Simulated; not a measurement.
# Ge chain started as a strip of triangles: period, moment and channels by functional, part 2 of 4

Aim: how far do the period, the moment and the conductance of the Ge chain started as a strip of triangles depend on the functional, the datasets and spin-orbit coupling, and at what cost?

DFT PBE, plane waves, PAW; relaxation of a chain's period (the session's first sound run).

So far. Step 2 (Relaxing the period, level PBE, cutoff 420 eV): The cell's length comes to 2.686 Å with no moment. That is +14 % against the start, more than a small adjustment.

## (3) Bands of the perfect wire, level PBE, k-mesh 1×1×30

This step: DFT PBE, plane waves, PAW; channels and complex bands of a perfect chain.

At the relaxed period the Bloch states of the perfect chain are found at each energy: those that move forward count the open channels, and those that decay describe how a disturbance dies away inside the wire itself. An energy step of 0.035 eV is under the 0.039 eV that the program asks for its thermal average at 300 K.

Contents of input.yaml:

```yaml
crystal:
  lattice:
    - [9.0, 0.0, 0.0]
    - [0.0, 7.5, 0.0]
    - [0.0, 0.0, 2.6863313801]
  atoms:
    - { symbol: Ge, position: [0.375655194, 0.5, 0.0] }
    - { symbol: Ge, position: [0.624344806, 0.5, 0.5] }
kpoints:
  mp_grid: { grid: [1, 1, 30] }
  band_path: { path: ["Γ", Z], npoints: 60 }
scf:
  occupations: { method: fermi_dirac, width: 0.05 }
hamiltonian:
  xc: pbe
output:
  transmission:
    e_range: [-2, 2]
    de: 0.035
    kmesh: [1, 1]
    reduced_basis: true
    leads: [[0, 0]]
  dos: { projected: true, e_range: [-6, 4] }
  write_potential: true
  write_density: true
  volumetric_format: npy
  elf: true
```

Launch:

```console
$ dft run input.yaml --threads 4 --pin off --max-ram 8192MiB --backend cpu --events-out ev --progress --plain --runs-dir out
```

Numbers of over 12 decimals in the logs are rounded to 6 here.

Log:

```text
[...]
Crystal: 2 atoms, lattice volume = 181.327 Å³
Basis set: ecut = 420 eV, 3583 PW (Γ)
Bands: 18, of which v1, the nominal top of the filled ones, is band 14 counted from 1 (13 counted from 0)
Symmetry: 8 space group operations
[...]
k-points: 16 of 30
[...]
SCF iter   1: F=—  HF=-8588.217723 eV  |F-HF|=—  |Δ(HF+E_count)|=         —  Δρ=1.31e-3  dr2=6.34e-3  ethr=1.77e-3  ⟨swp⟩=6.1  Hψ=1394  notcnv=0
[...]
SCF iter   6: F=-8588.219007 eV  HF=-8588.219007 eV  |F-HF|=1.43e-7  |Δ(HF+E_count)|=   3.63e-7  Δρ=6.08e-6  dr2=8.06e-8  ethr=3.57e-10  ⟨swp⟩=2.7  Hψ=1062  notcnv=0
SCF 1 converged in 6 iterations: F = -8588.219007 eV  dr2 = 8.06e-8
[...]
NSCF: frozen V_eff on 61 k-points
transmission: 4 of 24 steps passed
transmission: 8 of 24 steps passed
[...]
transmission: 24 of 24 steps passed
WARN: The output density's exchange-correlation potential varies sharply where the density is thin. Do not read a vacuum level from v_tot or v_xc, or from such a field of the output density. On a cell that repeats whose density bears no net charge and no dipole along the vacuum's axis use v_es (v_loc + v_h of the components); under efield.dipole_correction with no amplitude use v_es + v_field, which holds any externa [...]
SCF converged after 6 iterations
Free energy (F): -8588.219007 eV
[...]
Internal energy: -8588.206810 eV  (E = F + TS)
E sigma→0 (E₀):  -8588.212908 eV
Entropy (-TS):   -0.012197 eV (-6.098 meV/atom)
Fermi energy:    -1.163255 eV
[...]
--- Band table (eV; the first three rows and the last of 16) ---
  k-point 0: bands = [... 10 lower, -12.4180, -8.7742, -3.4055, -3.2030, -0.6083, 1.9257, 2.5134, 3.2632]
  k-point 1: bands = [... 10 lower, -12.3949, -8.7523, -3.3823, -3.1794, -0.5865, 1.9485, 2.5332, 3.2861]
  k-point 2: bands = [... 10 lower, -12.3256, -8.6867, -3.3127, -3.1090, -0.5215, 2.0171, 2.5920, 3.3547]
  k-point 15: bands = [... 10 lower, -7.2430, -7.2430, -3.4473, -3.4473, 1.1499, 1.1499, 2.0762, 2.0762]
--- Transmission ---
  basis      : 595 plane waves across, 4 finite elements along
  points     : 1, standing for a mesh of 1 x 1
  filling    : by the input's occupations and mesh, since the crystals that have channels conduct as metals do. If one of these is a semiconductor, that mesh has misplaced its level
  energies   : 115 from -2.000000 to 1.990000 eV about the Fermi level, 0.035000 eV apart; the leads are filled to 0.000000 eV, and channels, transmission and decay are at -0.005000 eV
  crystal 0  : Ge2, at the sites [0, 0], period 2.6863 Å: whole cells are its period
    offset         : up to 0.0000 Å between an atom of the period and one for which it stands
    filled         : 28.0 meV over the level at which it is neutral
    channels       : 4.000000e0 a spin
    conductance    : 4.5667e14 S/m² at 300 K; may be off by some 0.0 % by where its bands' edges are placed, 0.4 % from the distance to neutral
```

Elapsed: 36 s, on 4 threads of Arm Neoverse V1, shared host; peak memory 0.77 GiB; 2.1 min of CPU time.

This step gave:

| Item | Value |
| --- | --- |
| energy at zero smearing | -8588.2129 eV |
| channels at the energy nearest the Fermi level, one spin | 4 |
| conductance of the lead as this run defines it | 3.978 G₀ |
| band gap | 0 eV |

The open channels of the lead, one spin by energy, zero at the Fermi level:

energy (eV), open channels of the lead, one spin and a bar from the least value:
```
   -2.000       4.00 ####################
   -1.895       4.00 ####################
   -1.790       4.00 ####################
   -1.685       4.00 ####################
   -1.615       4.00 ####################
   -1.510       4.00 ####################
   -1.405       4.00 ####################
   -1.300       4.00 ####################
   -1.195       4.00 ####################
   -1.090       4.00 ####################
   -0.985       4.00 ####################
   -0.915       4.00 ####################
   -0.810       4.00 ####################
   -0.705       4.00 ####################
   -0.600       4.00 ####################
   -0.495       4.00 ####################
   -0.390       4.00 ####################
   -0.285       4.00 ####################
   -0.215       4.00 ####################
   -0.110       4.00 ####################
   -0.005       4.00 ####################
    0.100       4.00 ####################
    0.205       2.00 
    0.310       2.00 
    0.415       2.00 
    0.485       2.00 
    0.590       3.00 ##########
    0.695       3.00 ##########
    0.800       3.00 ##########
    0.905       3.00 ##########
    1.010       3.00 ##########
    1.115       3.00 ##########
    1.185       3.00 ##########
    1.290       3.00 ##########
    1.395       3.00 ##########
    1.500       3.00 ##########
    1.605       3.00 ##########
    1.710       5.00 ##############################
    1.815       5.00 ##############################
    1.885       5.00 ##############################
```

The slowest values at each energy, most degenerate partners merged, listed up to 1.5 1/Å. Table of Im kz of the slowest decaying states by energy, zero at the Fermi level:

```csv
energy (eV),decay 1 (Å⁻¹),decay 2 (Å⁻¹),decay 3 (Å⁻¹),decay 4 (Å⁻¹)
-2.0000,0.820,1.16,1.25,1.30
-1.7550,0.781,1.14,1.23,1.27
-1.5100,0.740,1.11,1.20,1.25
-1.2650,0.697,1.08,1.17,1.22
-0.9850,0.643,1.04,1.14,1.19
-0.7400,0.591,1.01,1.11,1.16
-0.4950,0.533,0.976,1.08,1.14
-0.2500,0.468,0.942,1.05,1.11
-0.0050,0.392,0.907,1.01,1.08
0.2400,0.0528,0.295,0.870,0.981
0.4850,0.0815,0.140,0.832,0.946
0.7650,0.0924,0.786,0.905,0.980
1.0100,0.0906,0.743,0.867,0.947
1.2550,0.0785,0.698,0.828,0.912
1.5000,0.0506,0.650,0.786,0.877
1.7450,0.598,0.742,0.839,0.977
```

Electronic bands along the path, in eV, zero at the Fermi level:

```csv
point,band 11,band 12,band 13,band 14,band 15,band 16,band 17,band 18
Γ,-11.25,-7.61,-2.24,-2.04,0.56,3.09,3.68,4.43
halfway,-9.95,-6.39,-0.96,-0.76,0.79,1.71,4.25,4.42
Z,-6.08,-6.08,-2.28,-2.28,2.31,2.31,3.24,3.24
```

The electronic bands as a text plot (rows in eV, shown from -8.0 to 3.2 only):

```
    3.0 |**********         **           **        *********  ***
    2.5 |                     **           ********        ******
    2.1 |                       *     ******  **       ****  ****
    1.6 |                       ******          *******  ****
    1.1 |              *********   **                ****
    0.7 |**************              *            ***
    0.2 |                             **     ******
   -0.3 |                               ******     ****
   -0.7 |                          *********           ***
   -1.2 |                   *********       **            **
   -1.7 |         *************               **            ***
   -2.1 |**************                         **             **
   -2.6 |                                         **         ****
   -3.1 |                                           *********
   -3.6 |
   -4.0 |
   -4.5 |
   -5.0 |                                        ***********
   -5.4 |                                    ****           ***
   -5.9 |                               *****                  **
   -6.4 |                          *****                      ***
   -6.8 |                   *******                        ***
   -7.3 |       ************                            ***
   -7.8 |*******                                     ***
         Γ                                                      Z
```

Valence density in the ca plane at fractional y = 0.500, with atoms of Ge within 0.2 Å of it. It is the smooth field of the valence electrons, not physical close to the nuclei.

Values in e/Å³, 24 rows by 14 columns, each cell a mean:
```
 0  0  0  0  0  0  0  0  0  0  0  0  0  0
 0  0  0  0  0  0  0  0  0  0  0  0  0  0
 0  0  0  0  0  0  0  0  0  0  0  0  0  0
 0  0  0  0  0  0  0  0  0  0  0  0  0  0
 0  0  0  0  0  0  0  0  0  0  0  0  0  0
 0  0  0  0  0  0  0  0  0  0  0  0  0  0
 0  0  0  0  0  1  1  1  1  1  0  0  0  0
 0  0  0  1  1  2  5  7  5  2  1  1  0  0
 0  0  0  1  2 10 31 47 31 10  2  1  0  0
 0  0  0  1  2  6 16 24 16  6  2  1  0  0
 0  0  0  0  1  1  2  2  2  1  1  0  0  0
 0  0  0  0  0  0  0  0  0  0  0  0  0  0
 1  1  1  0  0  0  0  0  0  0  0  0  1  1
10  7  3  1  1  0  0  0  0  0  1  1  3  7
45 30  9  2  1  0  0  0  0  0  1  2  9 30
24 16  6  2  1  0  0  0  0  0  1  2  6 16
 2  1  1  1  0  0  0  0  0  0  0  1  1  1
 0  0  0  0  0  0  0  0  0  0  0  0  0  0
 0  0  0  0  0  0  0  0  0  0  0  0  0  0
 0  0  0  0  0  0  0  0  0  0  0  0  0  0
 0  0  0  0  0  0  0  0  0  0  0  0  0  0
 0  0  0  0  0  0  0  0  0  0  0  0  0  0
 0  0  0  0  0  0  0  0  0  0  0  0  0  0
 0  0  0  0  0  0  0  0  0  0  0  0  0  0
```
Columns run along c (2.7 Å), rows up along a (9.0 Å). Atoms in or near the plane, at fractional coordinates: Ge at (0.00, 0.38), Ge at (0.50, 0.62).

Electrostatic potential energy in the ca plane at fractional y = 0.500, with atoms of Ge within 0.2 Å of it. With pseudopotentials it is smooth inside the atoms' cores, unlike the true potential.

Values in eV, 24 rows by 14 columns, each cell a mean:
```
  3   3   3   3   3   3   3   3   3   3   3   3   3   3
  3   3   3   3   3   3   3   3   3   3   3   3   3   3
  3   3   3   3   3   3   3   3   3   3   3   3   3   3
  3   3   3   3   3   3   3   3   3   3   3   3   3   3
  3   3   3   2   2   2   2   2   2   2   2   2   3   3
  2   2   1   1   0  -1  -2  -3  -2  -1   0   1   1   2
  0   0  -1  -4  -9 -14 -17 -19 -17 -14  -9  -4  -1   0
 -2  -3  -7 -15 -26 -32 -36 -37 -36 -32 -26 -15  -7  -3
 -3  -5 -12 -25 -33 -40 -41 -41 -41 -40 -33 -25 -12  -5
 -3  -4 -10 -22 -31 -37 -40 -40 -40 -37 -31 -22 -10  -4
 -2  -3  -5 -10 -18 -25 -29 -30 -29 -25 -18 -10  -5  -3
 -5  -5  -5  -5  -6  -8 -10 -10 -10  -8  -6  -5  -5  -5
-21 -20 -16 -11  -7  -4  -3  -2  -3  -4  -7 -11 -16 -20
-37 -36 -33 -26 -16  -7  -4  -2  -4  -7 -16 -26 -33 -36
-41 -41 -40 -33 -25 -12  -5  -4  -5 -12 -25 -33 -40 -41
-41 -40 -37 -31 -21 -10  -4  -3  -4 -10 -21 -31 -37 -40
-29 -27 -23 -16  -8  -4  -1   0  -1  -4  -8 -16 -23 -27
 -8  -7  -5  -3  -1   0   1   1   1   0  -1  -3  -5  -7
  0   1   1   1   2   2   3   3   3   2   2   1   1   1
  3   3   3   3   3   3   3   3   3   3   3   3   3   3
  3   3   3   3   3   3   3   3   3   3   3   3   3   3
  3   3   3   3   3   3   3   3   3   3   3   3   3   3
  3   3   3   3   3   3   3   3   3   3   3   3   3   3
  3   3   3   3   3   3   3   3   3   3   3   3   3   3
```
Columns run along c (2.7 Å; values clipped at the 3rd and 97th percentile), rows up along a (9.0 Å). Atoms in or near the plane, at fractional coordinates: Ge at (0.00, 0.38), Ge at (0.50, 0.62).

ELF in the ca plane at fractional y = 0.500, with atoms of Ge within 0.2 Å of it. It is the smooth field of the valence electrons, not physical close to the nuclei.

Ten even steps from '_' (0.01) to '@' (0.81), each cell a mean:
```
____________________________
____________......__________
______..::::------::::..____
__....--==**######**==--....
::::--**##@@@@@@@@@@##**--::
--==**%%@@@@@@@@@@@@@@%%**==
==++######**********######++
++****++++--::..::--++++****
++++++==::____::____::==++++
++++====--..______..--====++
++++++++====------====++++++
++++++**++++++++++++++**++++
======++++++++++++++++++====
....::====++++++++++====::..
::____::==++++++++++==::____
____..--++++++++++++++--..__
==++++********++********++++
%%%%%%%%%%**++==++**%%%%%%%%
@@@@@@%%##==--::--==##%%@@@@
%%%%##**==::......::==**##%%
++++==--::..______..::--==++
::::....______________....::
____________________________
____________________________
```
Columns run along c (2.7 Å), rows up along a (9.0 Å). Atoms in or near the plane, at fractional coordinates: Ge at (0.00, 0.38), Ge at (0.50, 0.62).

By hand: the program gives 4.5667 × 10^14 S/m² over the cell's cross-section of 67.50 Å² = 6.750 × 10^-19 m², so one cell conducts 3.083 × 10^-4 S. Divided by G0 = 2e²/h = 7.748 × 10^-5 S this is 3.98 G0, a resistance of 3.24 kΩ.

At the computed energy nearest the Fermi level there are 4 channels a spin, and the thermal average gives 3.98 G₀.

## (4) Relaxing the period

This step: DFT RPBE, plane waves, PAW; relaxation of a chain's period.

The relaxation is repeated under another functional. RPBE strengthens the exchange enhancement and tends to longer, weaker bonds than PBE.

Contents of input.yaml:

```yaml
crystal:
  lattice:
    - [9.0, 0.0, 0.0]
    - [0.0, 7.5, 0.0]
    - [0.0, 0.0, 2.3484]
  atoms:
    - { symbol: Ge, position: [0.388533333, 0.5, 0.0], spin: 0.3 }
    - { symbol: Ge, position: [0.611466667, 0.5, 0.5], spin: 0.3 }
magnetization:
  spin_polarized: true
kpoints:
  mp_grid: { grid: [1, 1, 35] }
scf:
  occupations: { method: fermi_dirac, width: 0.05 }
hamiltonian:
  xc: rpbe
relax:
  cell: { fix: [a, b, alpha, beta, gamma] }
  max_steps: 60
```

Log:

```text
[...]
Crystal: 2 atoms, lattice volume = 158.517 Å³
Basis set: ecut = 420 eV, 3069 PW (Γ), exchange–correlation on 128×108×32 points (8 copies of the dense FFT grid, shifted against one another)
Bands: 19, of which v1, the nominal top of the filled ones, is band 14 counted from 1 (13 counted from 0)
Symmetry: 8 space group operations
[...]
-0.000000       0.210565      -0.000000
       -0.000000      -0.000000       0.005586
  P = ⅓ Tr σ = -0.0354 GPa (-0.354 kbar)
--- Relaxed structure (8 steps of the walk, 8 accepted, 2 SCFs on fresh bases) ---
[...]
cell:  # Å, volume = 183.0140 Å³
    - [9.0, 0, 0]
    - [0, 7.5, 0]
    - [0, 0, 2.711318]
  atoms:
    - { symbol: Ge, position: [0.374795, 0.5, 0] }
    - { symbol: Ge, position: [0.625205, 0.5, 0.5] }
[key lines of the parts left out:]
SCF converged after 17 iterations
Magnetization: -0.0000 μB (14.0000 up, 14.0000 down)
Free energy (F): -8599.911138 eV
Fermi energy:    -1.162340 eV
```

Run time: 23 s. Hardware: 4 threads; peak memory 0.51 GiB.

Relaxation path:

```csv
step,energy less that of the first step (eV),largest force component (eV/Å),pressure (GPa),volume (Å³)
1,0.0000,3.9754,6.78,158.52
2,-0.8700,1.1545,2.77,166.25
3,-1.1237,0.4165,1.12,173.98
4,-1.1947,0.0145,-0.05,181.91
5,-1.1948,0.0167,-0.05,182.16
6,-1.1948,0.0004,-0.06,182.10
7*,-1.2056,0.0002,0.05,182.10
8,-1.2064,0.0056,-0.01,182.83
9,-1.2064,0.0018,-0.03,183.01
10*,-1.2064,0.0018,-0.04,183.01
```

Relaxation steps marked * repeat the geometry before them on a plane-wave basis chosen anew for their cell, so energy and pressure can jump there.

Forces are held to the 8 operations that the run works with; a distortion that breaks them can't arise in this run.

```csv
cell as run,before,after,change
c (Å),2.348,2.711,+15.5 %
```

The atoms that moved most (Å, along periodic axes as changes of fractional coordinates times the final cell, across vacuum about the mean position):

```csv
atom,dx,dy,dz,length
Ge1,-0.124,0.000,0.000,0.124
Ge2,0.124,0.000,0.000,0.124
```

Final coordinates:

```cif
data_structure
_symmetry_space_group_name_H-M 'P 1'
_symmetry_Int_Tables_number 1
_cell_length_a 9.0000
_cell_length_b 7.5000
_cell_length_c 2.7113
_cell_angle_alpha 90.000
_cell_angle_beta 90.000
_cell_angle_gamma 90.000
_cell_volume 183.01
loop_
_atom_site_label
_atom_site_type_symbol
_atom_site_fract_x
_atom_site_fract_y
_atom_site_fract_z
_atom_site_occupancy
Ge1 Ge 0.37479 0.50000 0.00000 1
Ge2 Ge 0.62521 0.50000 0.50000 1
```

The cell's length comes to 2.711 Å, +0.9 % against the first run, with no moment. That is +15 % against the start, more than a small adjustment.

## (5) The wire at its relaxed period, level RPBE, k-mesh 1×1×30

This step: DFT RPBE, plane waves, PAW; channels and complex bands of a perfect chain.

The channels are counted again under RPBE, at the period that it gave.

Contents of input.yaml:

```yaml
crystal:
  lattice:
    - [9.0, 0.0, 0.0]
    - [0.0, 7.5, 0.0]
    - [0.0, 0.0, 2.7113179899]
  atoms:
    - { symbol: Ge, position: [0.374794893, 0.5, 0.0] }
    - { symbol: Ge, position: [0.625205107, 0.5, 0.5] }
kpoints:
  mp_grid: { grid: [1, 1, 30] }
  band_path: { path: ["Γ", Z], npoints: 60 }
scf:
  occupations: { method: fermi_dirac, width: 0.05 }
hamiltonian:
  xc: rpbe
output:
  transmission:
    e_range: [-2, 2]
    de: 0.035
    kmesh: [1, 1]
    reduced_basis: true
    leads: [[0, 0]]
  dos: { projected: true, e_range: [-6, 4] }
```

Log:

```text
[...]
Crystal: 2 atoms, lattice volume = 183.014 Å³
Basis set: ecut = 420 eV, 3627 PW (Γ)
Bands: 18, of which v1, the nominal top of the filled ones, is band 14 counted from 1 (13 counted from 0)
Symmetry: 8 space group operations
[...]
k-points: 16 of 30
[...]
k-point 15: bands = [... 10 lower, -7.1627, -7.1627, -3.3818, -3.3818, 1.1638, 1.1638, 2.0803, 2.0803]
--- Transmission ---
  basis      : 595 plane waves across, 4 finite elements along
  points     : 1, standing for a mesh of 1 x 1
[...]
crystal 0  : Ge2, at the sites [0, 0], period 2.7113 Å: whole cells are its period
[...]
filled         : 36.2 meV over the level at which it is neutral
    channels       : 4.000000e0 a spin
[...]
[key lines of the parts left out:]
SCF converged after 6 iterations
Free energy (F): -8599.910224 eV
Fermi energy:    -1.119036 eV
```

Elapsed: 38 s, on 4 threads; peak memory 0.79 GiB.

At the computed energy nearest the Fermi level there are 4 channels a spin, and the thermal average gives 3.94 G₀.

(Continued in part 3 of 4.)

[Logs are printed without paths, hosts, clocks, repeated set-up lines and the standing remarks that a program may print on its own settings, such as how far it seeks lower states.]

[Hosts, paths, dates, database ids (printed as entryN), source tags and the programs' standing remarks are cut or masked in the printed files.]
